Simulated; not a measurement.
# Spin valve Rh(100) / 4 Fe(100) / 4 Rh(100) / 4 Fe(100) / Rh(100) and its spacer series, part 2 of 3

How do magnetoresistance and coupling change with the spacer in Rh(100) / 4 Fe(100) / 4 Rh(100) / 4 Fe(100) / Rh(100)?

unnamed code; plane-wave DFT, PBE, PAW files, collinear spin; ballistic transport by layer matching (Landauer), zero bias; PAW set soft_1.

So far. Step 2 (Parallel, 4-layer spacer): The lead's potential steps by 10 meV from period to period, small in itself. The program estimates the junction's conductance to 7.9 % from the k-mesh, 0.7 % from the leads' distance from neutral and 3106 % from their steps; more lead layers would test the latter.

In doubt: warnings of the run leave room for a lower electronic state (step 7), so energies may not be the lowest and differences between runs may mislead.

**3. Antiparallel, 4-layer spacer, alignment antiparallel**

The second film's moments are reversed.

input.yaml

```yaml
crystal:
  lattice:
    - [2.6891977995, 0.0, 0.0]
    - [0.0, 2.6891977995, 0.0]
    - [0.0, 0.0, 35.8463775762]
  atoms:
    - { symbol: Rh, position: [0.0, 0.0, 0.0265236006] }
    - { symbol: Rh, position: [0.5, 0.5, 0.0795708017] }
    - { symbol: Rh, position: [0.0, 0.0, 0.1326180028] }
    - { symbol: Rh, position: [0.5, 0.5, 0.1856652039] }
    - { symbol: Fe, position: [0.0, 0.0, 0.2349034036], spin: 3.0 }
    - { symbol: Fe, position: [0.5, 0.5, 0.2803326019], spin: 3.0 }
    - { symbol: Fe, position: [0.0, 0.0, 0.3257618003], spin: 3.0 }
    - { symbol: Fe, position: [0.5, 0.5, 0.3711909986], spin: 3.0 }
    - { symbol: Rh, position: [0.0, 0.0, 0.4204291983] }
    - { symbol: Rh, position: [0.5, 0.5, 0.4734763994] }
    - { symbol: Rh, position: [0.0, 0.0, 0.5265236006] }
    - { symbol: Rh, position: [0.5, 0.5, 0.5795708017] }
    - { symbol: Fe, position: [0.0, 0.0, 0.6288090014], spin: -3.0 }
    - { symbol: Fe, position: [0.5, 0.5, 0.6742381997], spin: -3.0 }
    - { symbol: Fe, position: [0.0, 0.0, 0.7196673981], spin: -3.0 }
    - { symbol: Fe, position: [0.5, 0.5, 0.7650965964], spin: -3.0 }
    - { symbol: Rh, position: [0.0, 0.0, 0.8143347961] }
    - { symbol: Rh, position: [0.5, 0.5, 0.8673819972] }
    - { symbol: Rh, position: [0.0, 0.0, 0.9204291983] }
    - { symbol: Rh, position: [0.5, 0.5, 0.9734763994] }
magnetization:
  spin_polarized: true
kpoints:
  mp_grid: { grid: [15, 15, 1] }
hamiltonian:
  xc: pbe
  pseudopotentials: { kind: paw, paw: { folder: soft_1 } }
scf:
  occupations: { method: fermi_dirac, width: 0.05 }
output:
  transmission:
    leads: [[0, 1]]
    kmesh: [24, 24]
    e_range: [-0.27, 0.27]
    de: 0.036
  write_potential: true
  write_density: true
  volumetric_format: npy
  elf: true
```

Command:

```bash
dft run input.yaml --threads 8 --pin off --max-ram 15360MiB --backend cpu --events-out ev --progress --plain --runs-dir out
```

Numbers of over 12 decimals in the logs are rounded to 6 here.

The log of the run:

```text
[...]
Crystal: 20 atoms, lattice volume = 259.233 Å³
Basis set: ecut = 420 eV, 5107 PW (Γ)
Bands: 214, of which v1, the nominal top of the filled ones, is band 166 counted from 1 (165 counted from 0)
Symmetry: 8 space group operations
[...]
k-points: 36 of 225
[...]
Starting moments: Σ|m| = 24 μB on 8 of 20 sites
Starting magnetic order: antiferromagnet; an inversion exchanges its spin sublattices: spin-degenerate at every k-point
[...]
SCF iter   1: F=—  HF=-112682.284189 eV  |F-HF|=—  |Δ(HF+E_count)|=         —  Δρ=7.09e-2 (↑7.09e-2 ↓7.09e-2)  dr2=3.67e2  dr2_m=2.40e0  M=-0.000 μB ∫|m|=18.852 μB  β_m=0.30  ethr=3.10e-3  ⟨swp⟩=4.1  Hψ=46329  notcnv=0  defer=487
[...]
SCF iter  25: F=-112678.708612 eV  HF=-112678.708612 eV  |F-HF|=1.70e-8  |Δ(HF+E_count)|=  2.18e-10  Δρ=9.99e-7 (↑9.99e-7 ↓9.95e-7)  dr2=1.79e-8  dr2_m=1.23e-9  M=0.000 μB ∫|m|=22.394 μB  ethr=7.38e-12  ⟨swp⟩=7.8  Hψ=52801  notcnv=0
SCF 1 converged in 25 iterations: F = -112678.708612 eV  dr2 = 1.79e-8
[...]
transmission: 1135 of 11284 steps passed
transmission: 2267 of 11284 steps passed
[...]
transmission: 11284 of 11284 steps passed
SCF converged after 25 iterations
Magnetization: 0.0000 μB (166.0000 up, 166.0000 down)
Absolute magnetization: 22.4014 μB (∫|ρ↑−ρ↓|, with the PAW one-centre terms)
[...]
Per-site moments (μB) at R_I (Å): [(0.021052, 1.109294), (-0.012784, 1.109294), (-0.133092, 1.109294), (0.169584, 1.070209), (2.565019, 1.032719), (2.528818, 1.032719), (2.532347, 1.032719), (2.574136, 1.032719), (0.159227, 1.070209), (-0.089719, 1.109294), (0.089719, 1.109294), (-0.159227, 1.070209), (-2.574136, 1.032719), (-2.532347, 1.032719), (-2.528818, 1.032719), (-2.565019, 1.032719), (-0.169584, 1.070209), (0.133092, 1.109294), (0.012784, 1.109294), (-0.021052, 1.109294)]
Free energy (F): -112678.708612 eV
[...]
Internal energy: -112678.517334 eV  (E = F + TS)
E sigma→0 (E₀):  -112678.612973 eV
Entropy (-TS):   -0.191278 eV (-9.564 meV/atom)
Fermi energy:    20.738304 eV
[...]
--- Band table (eV; the first three rows and the last of 72) ---
  k-point 0 ↑: bands = [... 162 lower, 20.3970, 20.3970, 20.4036, 20.6096, 20.6096, 20.6489, 20.6532, 20.7971, ... 44 higher]
  k-point 1 ↑: bands = [... 162 lower, 20.3785, 20.4321, 20.4452, 20.5186, 20.5449, 20.6007, 20.6528, 20.7506, ... 44 higher]
  k-point 2 ↑: bands = [... 162 lower, 20.2263, 20.2859, 20.2995, 20.3813, 20.4939, 20.5649, 20.6030, 20.6833, ... 44 higher]
  k-point 35 ↓: bands = [... 162 lower, 21.6517, 21.6589, 21.6882, 21.6932, 21.7154, 21.7283, 21.8313, 21.8333, ... 44 higher]
--- Transmission ---
  basis      : 69 plane waves across, 62 finite elements along
  points     : 91, standing for a mesh of 24 x 24
[...]
filled         : 7.2 meV over the level at which it is neutral
    channels       : 2.166667e0 up, 2.152778e0 down
[...]
slowest decay  : 0.0152 /Å at (0.4167, 0.2917)
  junction   : crystal 0 to crystal 0, 0.70 to 34.64 Å
    transmission   : 3.417554e-1 up, 3.407263e-1 down
[...]
resistance     : 2.3292e-3 Ω µm² beyond half of each lead's own
```

Run time: 5 min. Hardware: 8 threads of Intel Xeon at 2.70GHz, shared host; peak memory 4.3 GiB; 33 min of CPU time.

This step gave:

```yaml
free_energy: -112678.7086 eV
energy_at_zero_smearing: -112678.6130 eV
absolute_magnetization: 22.40 μB
step_of_the_lead_s_potential: 12.5 meV
lead_conductance_per_cell: 2.167 G₀
conductance_of_the_junction: 3.62e14 S/m²
junction_conductance_per_cell: 0.3382 G₀
estimated_errors_of_the_junction_s_conductance: 0.6, 0.2, 10.4, 16, 0.7 % (energy step, band edges, k-mesh, leads' steps, distance from neutral)
area_resistance_that_the_stack_adds_contact_term_taken_off_spin_by_spin: 2.329 fΩ m²
```

Per spin. Table of transmission, zone mean by energy, zero at the Fermi level:

| energy (eV) | T up | T down |
| --- | --- | --- |
| -0.270 | 0.299 | 0.302 |
| -0.234 | 0.312 | 0.312 |
| -0.198 | 0.349 | 0.349 |
| -0.162 | 0.346 | 0.356 |
| -0.126 | 0.330 | 0.331 |
| -0.090 | 0.326 | 0.326 |
| -0.054 | 0.356 | 0.361 |
| -0.018 | 0.351 | 0.350 |
| 0.018 | 0.342 | 0.341 |
| 0.054 | 0.295 | 0.295 |
| 0.090 | 0.330 | 0.328 |
| 0.126 | 0.301 | 0.300 |
| 0.162 | 0.333 | 0.334 |
| 0.198 | 0.321 | 0.320 |
| 0.234 | 0.349 | 0.348 |
| 0.270 | 0.325 | 0.325 |

Transmission over k1 and k2. At -0.0180 eV from the Fermi level (the log's summary may quote the solved energy on the other side of it), spin up.

Values, 12 rows by 16 columns, each cell a mean:
```
1.25 0.78 0.12 0.03 0.02 0.01 0.02 0.03 0.32 0.02 0.03 0.01 0.03 0.05 0.32 0.90
0.10 0.10 0.01 0.08 0.10 0.18 0.31 0.73 0.26 0.70 0.16 0.12 0.12 0.04 0.04 0.11
0.01 0.02 0.15 0.54 0.79 0.88 0.52 0.66 0.18 0.81 0.50 0.87 0.77 0.28 0.15 0.02
0.00 0.01 0.15 0.55 0.99 0.93 0.52 0.28 0.05 0.42 0.64 0.96 0.91 0.34 0.11 0.01
0.01 0.02 0.37 0.49 0.72 0.50 0.26 0.74 0.60 0.59 0.26 0.57 0.67 0.47 0.23 0.02
0.29 0.17 0.38 0.37 0.14 0.06 0.58 0.72 0.37 0.83 0.28 0.08 0.23 0.38 0.26 0.32
0.12 0.02 0.67 0.85 0.59 0.29 0.63 0.83 0.74 0.81 0.42 0.41 0.70 0.85 0.39 0.02
0.01 0.02 0.20 0.30 0.77 0.70 0.30 0.38 0.16 0.34 0.44 0.70 0.66 0.21 0.16 0.02
0.00 0.02 0.11 0.48 0.93 0.99 0.63 0.47 0.09 0.68 0.67 0.98 0.84 0.25 0.12 0.02
0.07 0.03 0.08 0.31 0.36 0.46 0.32 0.82 0.26 0.89 0.17 0.42 0.39 0.16 0.08 0.05
0.43 0.44 0.07 0.08 0.11 0.10 0.17 0.33 0.14 0.27 0.13 0.08 0.12 0.05 0.24 0.37
1.73 1.03 0.09 0.05 0.01 0.00 0.01 0.12 0.39 0.07 0.01 0.00 0.01 0.09 0.29 1.35
```
Columns: k1 (b1) from -0.5 to 0.458; rows upwards: k2 (b2) from -0.5 to 0.458.

Transmission over k1 and k2. At -0.0180 eV from the Fermi level (the log's summary may quote the solved energy on the other side of it), spin down.

Ten even steps from '0' (0.00) to '9' (1.80):
```
982000000000500000000028
524000000000000000000042
000001101124042110110000
000000001054045010000000
000105344054045044350100
000103455351015355430100
000004555241014255540000
000114554310001345541100
000100323014041032300100
000255541135553114555200
100444110454245401144400
050000000052025000000005
100444110454245401144400
000255541135553114555200
000100323014041032300100
000114554310001345541100
000004555241014255540000
000103455351015355430100
000105344054045044350100
000000001054045010000000
000001101124042110110000
524000000000000000000042
982000000000500000000028
995000000001010000000059
```
Columns: k1 (b1) from -0.5 to 0.458; rows upwards: k2 (b2) from -0.5 to 0.458.

Spin density in the ca plane at fractional y = 0.000, with atoms of Rh and Fe within 0.2 Å of it.

Ten even steps from '0' (-0.5 e/Å³) to '9' (4.9 e/Å³), each cell a mean:
```
00011474110011474110001111110000001110000000
00001121100001121100000011000000000000000000
00001111000000111000000000000000000000000000
00000000000000000000000000000000000000000000
00000110000000010000000000000000000000000000
00001111100001111100000011000000000000000000
00011352100011352110000111100000001110000000
00011695110012695110001111110000001100000000
```
Columns run along c (16.0 Å, from fractional 0.17 to 0.62 of the cell), rows up along a (2.7 Å). Atoms in or near the plane, at fractional coordinates: Fe at (0.23, 0.00), Fe at (0.33, 0.00), Rh at (0.42, 0.00), Rh at (0.53, 0.00).

ELF in the ca plane at fractional y = 0.000, with atoms of Rh and Fe within 0.2 Å of it. It is the smooth field of the valence electrons, not physical close to the nuclei.

Ten even steps from '0' (0.14) to '9' (0.89), each cell a mean:
```
26775200001477641001015851022015851012126775
13553111111245411111102320122102320122113553
11221111111112111111210001222210001321211221
11111111111111111111221123322332123321221111
11111111111111111111210012322321012321221111
12432111111134311111101111222211110222112432
25664110001367531111004641022013641022125664
36876200001578741000016961022016961011136876
```
Columns run along c (16.0 Å, from fractional 0.00 to 0.45 of the cell), rows up along a (2.7 Å). Atoms in or near the plane, at fractional coordinates: Rh at (0.03, 0.00), Rh at (0.13, 0.00), Fe at (0.23, 0.00), Fe at (0.33, 0.00), Rh at (0.42, 0.00).

Electrostatic potential energy in the ca plane at fractional y = 0.000, with atoms of Rh and Fe within 0.2 Å of it. With pseudopotentials it is smooth inside the atoms' cores, unlike the true potential.

Values in eV, 5 rows by 16 columns, each cell a mean:
```
 23   4 -28  16  16 -29   5  22 -22 -26  21  20 -32 -15  22  12
 21  18   8  21  21   8  19  21  10   8  21  21   6  12  21  20
 20  21  19  21  21  19  21  21  19  19  21  21  18  20  20  21
 22  14  -6  20  20  -6  15  22  -2  -5  21  21  -9   3  22  18
 23   0 -34  14  14 -34   1  22 -28 -32  21  19 -38 -21  23   9
```
Columns run along c (16.0 Å, from fractional 0.17 to 0.62 of the cell; values clipped at the 3rd and 97th percentile), rows up along a (2.7 Å). Atoms in or near the plane, at fractional coordinates: Fe at (0.23, 0.00), Fe at (0.33, 0.00), Rh at (0.42, 0.00), Rh at (0.53, 0.00).

The conductance of the junction is 3.6e14 S/m², 36 % under the 5.7e14 S/m² of the last finished run.

**4. Magnetoresistance, 4-layer spacer**

This step: plane-wave DFT, PBE, PAW files, collinear spin; ballistic transport by layer matching (Landauer), zero bias; (parallel - antiparallel) / antiparallel conductance; PAW set soft_1.

This step gave:

```yaml
parallel: 5.68e14
antiparallel: 3.62e14
magnetoresistance: 56.89 %
```

Parallel films pass 0.568 and antiparallel ones 0.362×10¹⁵ S/m², a magnetoresistance of 57 %: one spin passes both films easily only when they are parallel.

**5. Coupling energy, 4-layer spacer**

This step: plane-wave DFT, PBE, PAW files, collinear spin; ballistic transport by layer matching (Landauer), zero bias; (E parallel - E antiparallel) / 2A, printed in mJ/m^2; PAW set soft_1.

This step gave:

| Property | Result |
| --- | --- |
| E parallel less E antiparallel | 0.02490 eV |
| coupling of the two films | 27.58 mJ/m² |

The antiparallel state lies lower, by 25 meV per cell.

**6. Parallel, 5-layer spacer, spacer layers 5**

The spacer grows to 5 layers, parallel moments first.

This step: plane-wave DFT, PBE, PAW files, collinear spin; ballistic transport by layer matching (Landauer), zero bias; PAW set soft_1.

System of this step: Rh(100) / 4 Fe(100) / 5 Rh(100) / 4 Fe(100) / Rh(100). The cell holds 22 atoms: 14 Rh and 8 Fe. Its edges and angles: a = 2.689 Å, b = 2.689 Å, c = 39.649 Å, α = 90.0°, β = 90.0°, γ = 90.0°. It derives from Rh and Fe. Regions: lead, 9 atoms (9 Rh); films, 13 atoms (8 Fe and 5 Rh). The structure is stacked along c, and the current runs across the ab planes.

input.yaml

```yaml
crystal:
  lattice:
    - [2.6891977995, 0.0, 0.0]
    - [0.0, 2.6891977995, 0.0]
    - [0.0, 0.0, 39.6494775762]
  atoms:
    - { symbol: Rh, position: [0.0, 0.0, 0.0239795089] }
    - { symbol: Rh, position: [0.5, 0.5, 0.0719385267] }
    - { symbol: Rh, position: [0.0, 0.0, 0.1198975444] }
    - { symbol: Rh, position: [0.5, 0.5, 0.1678565622] }
    - { symbol: Fe, position: [0.0, 0.0, 0.2123719306], spin: 3.0 }
    - { symbol: Fe, position: [0.5, 0.5, 0.2534436494], spin: 3.0 }
    - { symbol: Fe, position: [0.0, 0.0, 0.2945153683], spin: 3.0 }
    - { symbol: Fe, position: [0.5, 0.5, 0.3355870872], spin: 3.0 }
    - { symbol: Rh, position: [0.0, 0.0, 0.3801024556] }
    - { symbol: Rh, position: [0.5, 0.5, 0.4280614733] }
    - { symbol: Rh, position: [0.0, 0.0, 0.4760204911] }
    - { symbol: Rh, position: [0.5, 0.5, 0.5239795089] }
    - { symbol: Rh, position: [0.0, 0.0, 0.5719385267] }
    - { symbol: Fe, position: [0.5, 0.5, 0.616453895], spin: 3.0 }
    - { symbol: Fe, position: [0.0, 0.0, 0.6575256139], spin: 3.0 }
    - { symbol: Fe, position: [0.5, 0.5, 0.6985973328], spin: 3.0 }
    - { symbol: Fe, position: [0.0, 0.0, 0.7396690517], spin: 3.0 }
    - { symbol: Rh, position: [0.5, 0.5, 0.78418442] }
    - { symbol: Rh, position: [0.0, 0.0, 0.8321434378] }
    - { symbol: Rh, position: [0.5, 0.5, 0.8801024556] }
    - { symbol: Rh, position: [0.0, 0.0, 0.9280614733] }
    - { symbol: Rh, position: [0.5, 0.5, 0.9760204911] }
magnetization:
  spin_polarized: true
kpoints:
  mp_grid: { grid: [15, 15, 1] }
hamiltonian:
  xc: pbe
  pseudopotentials: { kind: paw, paw: { folder: soft_1 } }
scf:
  occupations: { method: fermi_dirac, width: 0.05 }
output:
  transmission:
    leads: [[0, 1]]
    kmesh: [24, 24]
    e_range: [-0.27, 0.27]
    de: 0.036
  write_potential: true
  write_density: true
  volumetric_format: npy
```

The log of the run:

```text
[...]
Crystal: 22 atoms, lattice volume = 286.736 Å³
Basis set: ecut = 420 eV, 5689 PW (Γ)
Bands: 234, of which v1, the nominal top of the filled ones, is band 183 counted from 1 (182 counted from 0)
Symmetry: 16 space group operations
[...]
k-points: 36 of 225
[...]
Starting moments: Σ|m| = 24 μB on 8 of 22 sites
[...]
points     : 91, standing for a mesh of 24 x 24
[...]
filled         : 10.2 meV over the level at which it is neutral
    channels       : 2.166667e0 up, 2.152778e0 down
[...]
slowest decay  : 0.0146 /Å at (0.4167, 0.2917)
  junction   : crystal 0 to crystal 0, -0.70 to 37.05 Å
    transmission   : 6.589338e-1 up, 3.255367e-1 down
[...]
resistance     : 1.3364e-3 Ω µm² beyond half of each lead's own
[key lines of the parts left out:]
SCF converged after 23 iterations
Magnetization: 20.2052 μB (193.1026 up, 172.8974 down)
Free energy (F): -125484.570221 eV
Fermi energy:    20.903511 eV
```

Wall time 4.1 min (8 threads); peak memory 4.8 GiB; 26 min of CPU time.

This step gave:

| Quantity | Value |
| --- | --- |
| free energy | -125484.5702 eV |
| energy at zero smearing | -125484.4636 eV |
| Fermi energy | 20.90 eV |
| magnetization | 20.21 μB |
| absolute magnetization | 22.37 μB |
| step of the lead's potential | 6.6 meV |
| lead conductance per cell | 2.168 G₀ |
| conductance of the junction | 5.48e14 S/m² |
| junction conductance per cell | 0.5118 G₀ |
| estimated errors of the junction's conductance | 0.7, 0.4, 9.1, 13.3, 0.3 % (energy step, band edges, k-mesh, leads' steps, distance from neutral) |
| area resistance that the stack adds (contact term taken off, spin by spin) | 1.336 fΩ m² |

Per spin. Table of transmission, zone mean by energy, zero at the Fermi level:

| energy (eV) | T up | T down |
| --- | --- | --- |
| -0.270 | 0.741 | 0.338 |
| -0.234 | 0.757 | 0.349 |
| -0.198 | 0.703 | 0.346 |
| -0.162 | 0.675 | 0.317 |
| -0.126 | 0.656 | 0.313 |
| -0.090 | 0.654 | 0.324 |
| -0.054 | 0.699 | 0.386 |
| -0.018 | 0.668 | 0.362 |
| 0.018 | 0.659 | 0.326 |
| 0.054 | 0.633 | 0.390 |
| 0.090 | 0.744 | 0.315 |
| 0.126 | 0.703 | 0.361 |
| 0.162 | 0.750 | 0.354 |
| 0.198 | 0.768 | 0.430 |
| 0.234 | 0.710 | 0.407 |
| 0.270 | 0.679 | 0.352 |

The conductance of the junction is 5.5e14 S/m², 51 % over the 3.6e14 S/m² of the last finished run.

**7. Antiparallel, 5-layer spacer, spacer layers 5, alignment antiparallel**

The second film's moments are reversed.

Changes to input.yaml since step 6:

```diff
@@ -19,6 +19,6 @@
     - { symbol: Rh, position: [0.0, 0.0, 0.5719385267] }
-    - { symbol: Fe, position: [0.5, 0.5, 0.616453895], spin: 3.0 }
-    - { symbol: Fe, position: [0.0, 0.0, 0.6575256139], spin: 3.0 }
-    - { symbol: Fe, position: [0.5, 0.5, 0.6985973328], spin: 3.0 }
-    - { symbol: Fe, position: [0.0, 0.0, 0.7396690517], spin: 3.0 }
+    - { symbol: Fe, position: [0.5, 0.5, 0.616453895], spin: -3.0 }
+    - { symbol: Fe, position: [0.0, 0.0, 0.6575256139], spin: -3.0 }
+    - { symbol: Fe, position: [0.5, 0.5, 0.6985973328], spin: -3.0 }
+    - { symbol: Fe, position: [0.0, 0.0, 0.7396690517], spin: -3.0 }
     - { symbol: Rh, position: [0.5, 0.5, 0.78418442] }
```

The log of the run:

```text
[...]
Crystal: 22 atoms, lattice volume = 286.736 Å³
Basis set: ecut = 420 eV, 5689 PW (Γ)
Bands: 234, of which v1, the nominal top of the filled ones, is band 183 counted from 1 (182 counted from 0)
Symmetry: 8 space group operations
[...]
k-points: 36 of 225
[...]
Starting moments: Σ|m| = 24 μB on 8 of 22 sites
[...]
points     : 91, standing for a mesh of 24 x 24
[...]
filled         : 5.8 meV over the level at which it is neutral
    channels       : 2.166667e0 up, 2.166667e0 down
[...]
slowest decay  : 0.0158 /Å at (0.4167, 0.2917)
  junction   : crystal 0 to crystal 0, -0.70 to 37.05 Å
    transmission   : 3.246807e-1 up, 3.245684e-1 down
[...]
resistance     : 2.4343e-3 Ω µm² beyond half of each lead's own
[key lines of the parts left out:]
SCF converged after 26 iterations
Magnetization: 0.0000 μB (183.0000 up, 183.0000 down)
Free energy (F): -125484.565226 eV
Fermi energy:    20.897565 eV
```

Elapsed: 5 min, on 8 threads; peak memory 5.1 GiB; 34 min of CPU time.

Numbers from this step:

- free energy: -125484.5652 eV
- energy at zero smearing: -125484.4559 eV
- absolute magnetization: 22.47 μB
- step of the lead's potential: 4 meV
- lead conductance per cell: 2.166 G₀
- conductance of the junction: 3.49e14 S/m²
- junction conductance per cell: 0.3258 G₀
- estimated errors of the junction's conductance: 1.9, 1.2, 10.3, 9, 0 % (energy step, band edges, k-mesh, leads' steps, distance from neutral)
- area resistance that the stack adds (contact term taken off, spin by spin): 2.434 fΩ m²

Per spin. Table of transmission, zone mean by energy, zero at the Fermi level:

```csv
energy (eV),T up,T down
-0.270,0.281,0.280
-0.234,0.301,0.301
-0.198,0.315,0.315
-0.162,0.335,0.335
-0.126,0.344,0.344
-0.090,0.314,0.314
-0.054,0.317,0.317
-0.018,0.330,0.330
0.018,0.325,0.325
0.054,0.349,0.347
0.090,0.332,0.327
0.126,0.302,0.301
0.162,0.333,0.333
0.198,0.338,0.337
0.234,0.306,0.306
0.270,0.301,0.301
```

The conductance of the junction is 3.5e14 S/m², 36 % under the 5.5e14 S/m² of the last finished run.

**8. Magnetoresistance, 5-layer spacer**

This step: plane-wave DFT, PBE, PAW files, collinear spin; ballistic transport by layer matching (Landauer), zero bias; (parallel - antiparallel) / antiparallel conductance; PAW set soft_1.

Numbers from this step:

```
parallel          : 5.48e14
antiparallel      : 3.49e14
magnetoresistance : 57.12 %
```

Parallel films pass 0.548 and antiparallel ones 0.349×10¹⁵ S/m², a magnetoresistance of 57 %: one spin passes both films easily only when they are parallel.

**9. Coupling energy, 5-layer spacer**

This step: plane-wave DFT, PBE, PAW files, collinear spin; ballistic transport by layer matching (Landauer), zero bias; (E parallel - E antiparallel) / 2A, printed in mJ/m^2; PAW set soft_1.

Numbers from this step:

```
E parallel less E antiparallel : -0.007707 eV
coupling of the two films      : -8.537 mJ/m²
```

The parallel state lies lower, by 7.7 meV per cell.

(Continued in part 3 of 3.)

[Logs are printed without paths, hosts, clocks, repeated set-up lines and the standing remarks that a program may print on its own settings, such as how far it seeks lower states.]

[Hosts, paths, dates, database ids (printed as entryN), source tags and the programs' standing remarks are cut or masked in the printed files.]
